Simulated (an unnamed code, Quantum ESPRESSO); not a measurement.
# 1T-SiS2, 1 layer in an electric field, part 6 of 6

How does 1T-SiS2, 1 layer respond to a gate-like field without added charge?

Quantum ESPRESSO 7.5; plane-wave DFT, PBEsol, GBRV ultrasoft pseudopotentials; geometry and cross-check by the unnamed code with PAW datasets.

So far. Step 14 (Valence density): The density integrates to 16.000 electrons, as the 16 of the input ask. Step 19 (The same in the unnamed code: field 0.1 V/Å): At 0.1 V/Å the unnamed code's dipole is 0.0239 e Å against 0.0239 from pw.x, under another functional.

## Step 23: SCF with pw.x, with mixing_beta = 1.0 and mixing_ndim = 1

One more run, with a changed input.

Contents of f1.bad.in:

```
&control
  prefix = 'f1.bad'
  outdir = './out'
  pseudo_dir = './pseudo'
  calculation = 'scf'
  tprnfor = .true.
  tefield = .true.
  dipfield = .true.
/
&system
  ibrav = 0
  nat = 3
  ntyp = 2
  ecutwfc = 40
  ecutrho = 200
  occupations = 'smearing'
  smearing = 'fd'
  degauss = 0.004
  edir = 3
  emaxpos = 0.97
  eopreg = 0.04
  eamp = 0.00194469
/
&electrons
  conv_thr = 1e-09
  mixing_beta = 1.0
  electron_maxstep = 75
  mixing_mode = 'plain'
  mixing_ndim = 1
/
ATOMIC_SPECIES
  S   32.0600  s_pbesol_v1.4.uspp.F.UPF
  Si  28.0850  si_pbesol_v1.uspp.F.UPF
CELL_PARAMETERS angstrom
  3.29997750941526 0.00000000000000 0.00000000000000
  -1.64998875470763 2.85786435507092 -0.00000000000000
  0.00000000000000 -0.00000000000000 18.78885438200000
ATOMIC_POSITIONS crystal
  S   0.666666666667 0.333333333333 0.429540615347
  Si  -0.000000000000 0.000000000000 0.499999970575
  S   0.333333333333 0.666666666667 0.570459414078
K_POINTS automatic
  12 12 1 0 0 0
```

The run is started by

```sh
$ OMP_NUM_THREADS=1 mpirun -n 2 pw.x -nk 2 -in f1.bad.in > f1.bad.out
```

Output:

```text
[banner, memory and clock lines left out]
Program PWSCF v.7.5 starts

          URL

     Presently no symmetry can be used with electric field

     G-vector sticks info

     bravais-lattice index     =            0
     lattice parameter (alat)  =       6.2361  a.u.
     unit-cell volume          =    1195.7751 (a.u.)^3
     number of atoms/cell      =            3
     number of atomic types    =            2
     number of electrons       =        16.00
     number of Kohn-Sham states=           12
     kinetic-energy cutoff     =      40.0000  Ry
     charge density cutoff     =     200.0000  Ry
     scf convergence threshold =      1.0E-09
     mixing beta               =       1.0000
     number of iterations used =            1  plain     mixing
     Exchange-correlation= SLA  PW   PSX  PSC
                           (   1   4  10   8   0   0   0)

     celldm(1)=   6.236054  celldm(2)=   0.000000  celldm(3)=   0.000000
     celldm(4)=   0.000000  celldm(5)=   0.000000  celldm(6)=   0.000000

     crystal axes: (cart. coord. in units of alat)
               a(1) = (   1.000000   0.000000   0.000000 )
               a(2) = (  -0.500000   0.866025  -0.000000 )
               a(3) = (   0.000000  -0.000000   5.693631 )

     reciprocal axes: (cart. coord. in units 2 pi/alat)
               b(1) = (  1.000000  0.577350  0.000000 )
               b(2) = ( -0.000000  1.154701  0.000000 )
               b(3) = ( -0.000000  0.000000  0.175635 )

     PseudoPot. # 1 for S  read from file:
     ./pseudo/s_pbesol_v1.4.uspp.F.UPF
     Pseudo is Ultrasoft + core correction, Zval =  6.0
     Generated by new atomic code, or converted to UPF format
     Using radial grid of  907 points,  6 beta functions with:
                l(1) =   0
                l(2) =   0
                l(3) =   1
                l(4) =   1
                l(5) =   2
                l(6) =   2
     Q(r) pseudized with  8 coefficients,  rinner =    1.300   1.300   1.300
                                                       1.300   1.300

     PseudoPot. # 2 for Si read from file:
     ./pseudo/si_pbesol_v1.uspp.F.UPF
     Pseudo is Ultrasoft + core correction, Zval =  4.0
     Generated by new atomic code, or converted to UPF format
     Using radial grid of  899 points,  6 beta functions with:
                l(1) =   0
                l(2) =   0
                l(3) =   1
                l(4) =   1
                l(5) =   2
                l(6) =   2
     Q(r) pseudized with  8 coefficients,  rinner =    0.900   0.900   0.900
                                                       0.900   0.900

     atomic species   valence    mass     pseudopotential
     S                 6.00    32.06000     S ( 1.00)
     Si                4.00    28.08500     Si( 1.00)

     No symmetry found

   Cartesian axes

[...]
estimated scf accuracy    <      36.03287752 Ry

     iteration # 13     ecut=    40.00 Ry     beta= 1.00
     Davidson diagonalization with overlap
     c_bands:  4 eigenvalues not converged
     ethr =  2.41E-04,  avg # of iterations = 26.1

     negative rho (up, down):  4.968E-04 0.000E+00

     Adding external electric field

     Computed dipole along edir(3) :
        Dipole               18.1785 Ry au,         46.2053 Debye
        Dipole field          0.1910 Ry au,

        E field amplitude [Ha a.u.]:  1.9447E-03
        Potential amp.      -12.8907 Ry
        Total length         34.0856 bohr

     total energy              =      13.41384379 Ry
     estimated scf accuracy    <     441.09359948 Ry

     iteration # 14     ecut=    40.00 Ry     beta= 1.00
     Davidson diagonalization with overlap
     c_bands:  1 eigenvalues not converged
     c_bands:  3 eigenvalues not converged
     c_bands:  3 eigenvalues not converged
     c_bands:  5 eigenvalues not converged
     c_bands:  1 eigenvalues not converged
     c_bands:  1 eigenvalues not converged
     c_bands:  1 eigenvalues not converged
     c_bands:  1 eigenvalues not converged
     c_bands:  5 eigenvalues not converged
     c_bands:  5 eigenvalues not converged
     ethr =  2.41E-04,  avg # of iterations = 45.8

     negative rho (up, down):  1.202E-06 0.000E+00

     Adding external electric field

     Computed dipole along edir(3) :
        Dipole               12.0646 Ry au,         30.6652 Debye
        Dipole field          0.1268 Ry au,

        E field amplitude [Ha a.u.]:  1.9447E-03
        Potential amp.       -8.5106 Ry
        Total length         34.0856 bohr

     total energy              =      61.99222706 Ry
     estimated scf accuracy    <     596.34928908 Ry

     iteration # 15     ecut=    40.00 Ry     beta= 1.00
     Davidson diagonalization with overlap
     c_bands:  2 eigenvalues not converged
     c_bands:  5 eigenvalues not converged
     c_bands:  2 eigenvalues not converged
     c_bands:  1 eigenvalues not converged
     c_bands:  2 eigenvalues not converged
     c_bands:  3 eigenvalues not converged
     c_bands:  2 eigenvalues not converged
     c_bands:  2 eigenvalues not converged
     c_bands:  5 eigenvalues not converged
     c_bands:  4 eigenvalues not converged
     c_bands:  4 eigenvalues not converged
     c_bands:  2 eigenvalues not converged
     c_bands:  5 eigenvalues not converged
     ethr =  2.41E-04,  avg # of iterations = 68.7

     negative rho (up, down):  2.066E-03 0.000E+00

     Adding external electric field

     Computed dipole along edir(3) :
        Dipole              -51.6826 Ry au,       -131.3642 Debye
        Dipole field         -0.5431 Ry au,

        E field amplitude [Ha a.u.]:  1.9447E-03
        Potential amp.       37.1585 Ry
        Total length         34.0856 bohr

     total energy              =     -69.72945240 Ry
     estimated scf accuracy    <     233.42944698 Ry

     iteration # 16     ecut=    40.00 Ry     beta= 1.00
     Davidson diagonalization with overlap
     c_bands:  5 eigenvalues not converged
     c_bands:  2 eigenvalues not converged
     c_bands:  1 eigenvalues not converged
     c_bands:  1 eigenvalues not converged
[MPI's abort notice left out]

[date or host left out]
"abort". This may have caused other processes in the application to be
terminated by signals sent by prterun (as reported here).
```

Residual by cycle:

cycle, log10 residual and a bar from the least value:
```
        1       -1.2 ##
        2       -0.8 #####
        4       -1.4 
        5       -0.9 ####
        6        0.0 ##########
        7       -0.7 #####
        9        0.7 ###############
       10        0.7 ###############
       11        1.8 #######################
       12        1.6 #####################
       14        2.8 ##############################
       15        2.4 ###########################
```

The run ended with an error.

After 15 cycles the residual stands at 233, against 2.5 at cycle 8 and a least value of 0.039.

The fault put into the input: mixing far too strong (electrons.mixing_beta = 1.0 and electrons.mixing_ndim = 1).

The message is a late symptom: the SCF loop had diverged, with an estimated accuracy of 233 Ry in its last cycle.

## Step 24: The arithmetic

α = Δp/E = (0.02392 − (0.00000)) e Å / 0.1 V/Å = 0.2392 e Å²/V; times e/(4πε₀) = 14.40 V Å this is 3.445 Å³. With A = 9.431 Å², 4πα/A = 4.590 Å.

## Step 25: What came out

```json
{"polarisability along the normal, a cell": "3.44 Å³", "sheet polarisability 4πα/A": "4.59 Å", "dipole without a field": "0 e·Å", "Kohn-Sham ionisation potential, upper face": "6.48 eV", "gap along the path at 0 V/Å": "1.31 eV", "gap along the path at 0.2 V/Å": "1.31 eV", "gap along the path at -0.2 V/Å": "1.31 eV"}
```

What this shows: The sheet answers a field with a polarisability of 3.44 Å³ a cell, or 4πα/A = 4.59 Å (PBEsol, GBRV ultrasoft). In pw.x the dipole follows the field linearly over the range tried. A perfect conductor 4.59 Å thick would screen alike; the outer atoms lie 2.65 Å apart. At 0.1 V/Å the sheet takes 0.459 eV off the potential drop. At 0.2 V/Å the gap along the path is unchanged within 0.01 eV. Quantum ESPRESSO and the unnamed code give 3.445 and 3.435 Å³ for the polarisability (pw.x from 0 and 0.1 V/Å, the unnamed code from ±0.1 V/Å, under PBE), which agree. The ions stay at their zero-field places, so this is the electrons' response alone. Semilocal gaps are too small, and in strong fields empty levels can belong to the vacuum.

[Logs are printed without paths, hosts, clocks, repeated set-up lines and the standing remarks that a program may print on its own settings, such as how far it seeks lower states.]

[Hosts, paths, dates, database ids (printed as entryN), source tags and the programs' standing remarks are cut or masked in the printed files.]

[Maps of the electrostatic potential energy from the unnamed code leave out the sawtooth potential of an applied field or a dipole correction, so their vacuum need not be flat; planar profiles and work functions include it.]
